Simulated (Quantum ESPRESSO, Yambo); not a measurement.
An input for Yambo 5.3.0 (CF (chair-type functionalised monolayer)):

```
HF_and_locXC
gw0
dyson
ppa
em1d
rim_cut
rim_w
RandQpts= 3000000
RandGvec= 100 RL
CUTGeo= "slab z"
RandGvecW= 9 RL
EXXRLvcs= 74 Ry
VXCRLvcs= 296 Ry
Chimod= "HARTREE"
% BndsRnXp
 1 | 36 |
%
NGsBlkXp= 137 RL
% LongDrXp
 1 | 1 | 0 |
%
% GbndRnge
 1 | 36 |
%
DysSolver= "n"
ExtendOut
PPAPntXp= 27.21138 eV
% QPkrange
 1 | 1 | 10 | 13 |
%
```

```sh
OMP_NUM_THREADS=2 mpirun -n 4 yambo -F gw3.in -J gw3 -C gw3 > gw3.log
```

The stored states that it reads are on a 9×9×1 mesh. The cell holds 4 atoms: 2 C and 2 F. Cell: a = 2.554 Å, b = 2.554 Å, c = 15.000 Å, α = 90.0°, β = 90.0°, γ = 120.0°. It derives from  (CCFF_chair-mono). Vacuum lies along c.

**Question.** Estimate wall time and host memory on 4 MPI ranks of Arm Neoverse V2, shared host.

It took 57 s; on shared hardware allow 28 s to 1.9 min. Peak host memory was 2.1 GiB.

The screening grows as filled bands × empty bands × pairs of k points, times the square of the screening basis for the matrix.

[Paths, hosts, dates, memory and timing lines, banners, echoed tables and standing remarks are left out of the program output.]

[Logs are printed without paths, hosts, clocks, repeated set-up lines and the standing remarks that a program may print on its own settings, such as how far it seeks lower states.]

[Runs of the session that timed out or met a known fault of the program may be left out.]

[Hosts, paths, dates, database ids (printed as entryN), source tags and the programs' standing remarks are cut or masked in the printed files.]

[This study's Quantum ESPRESSO runs used version 7.5.]
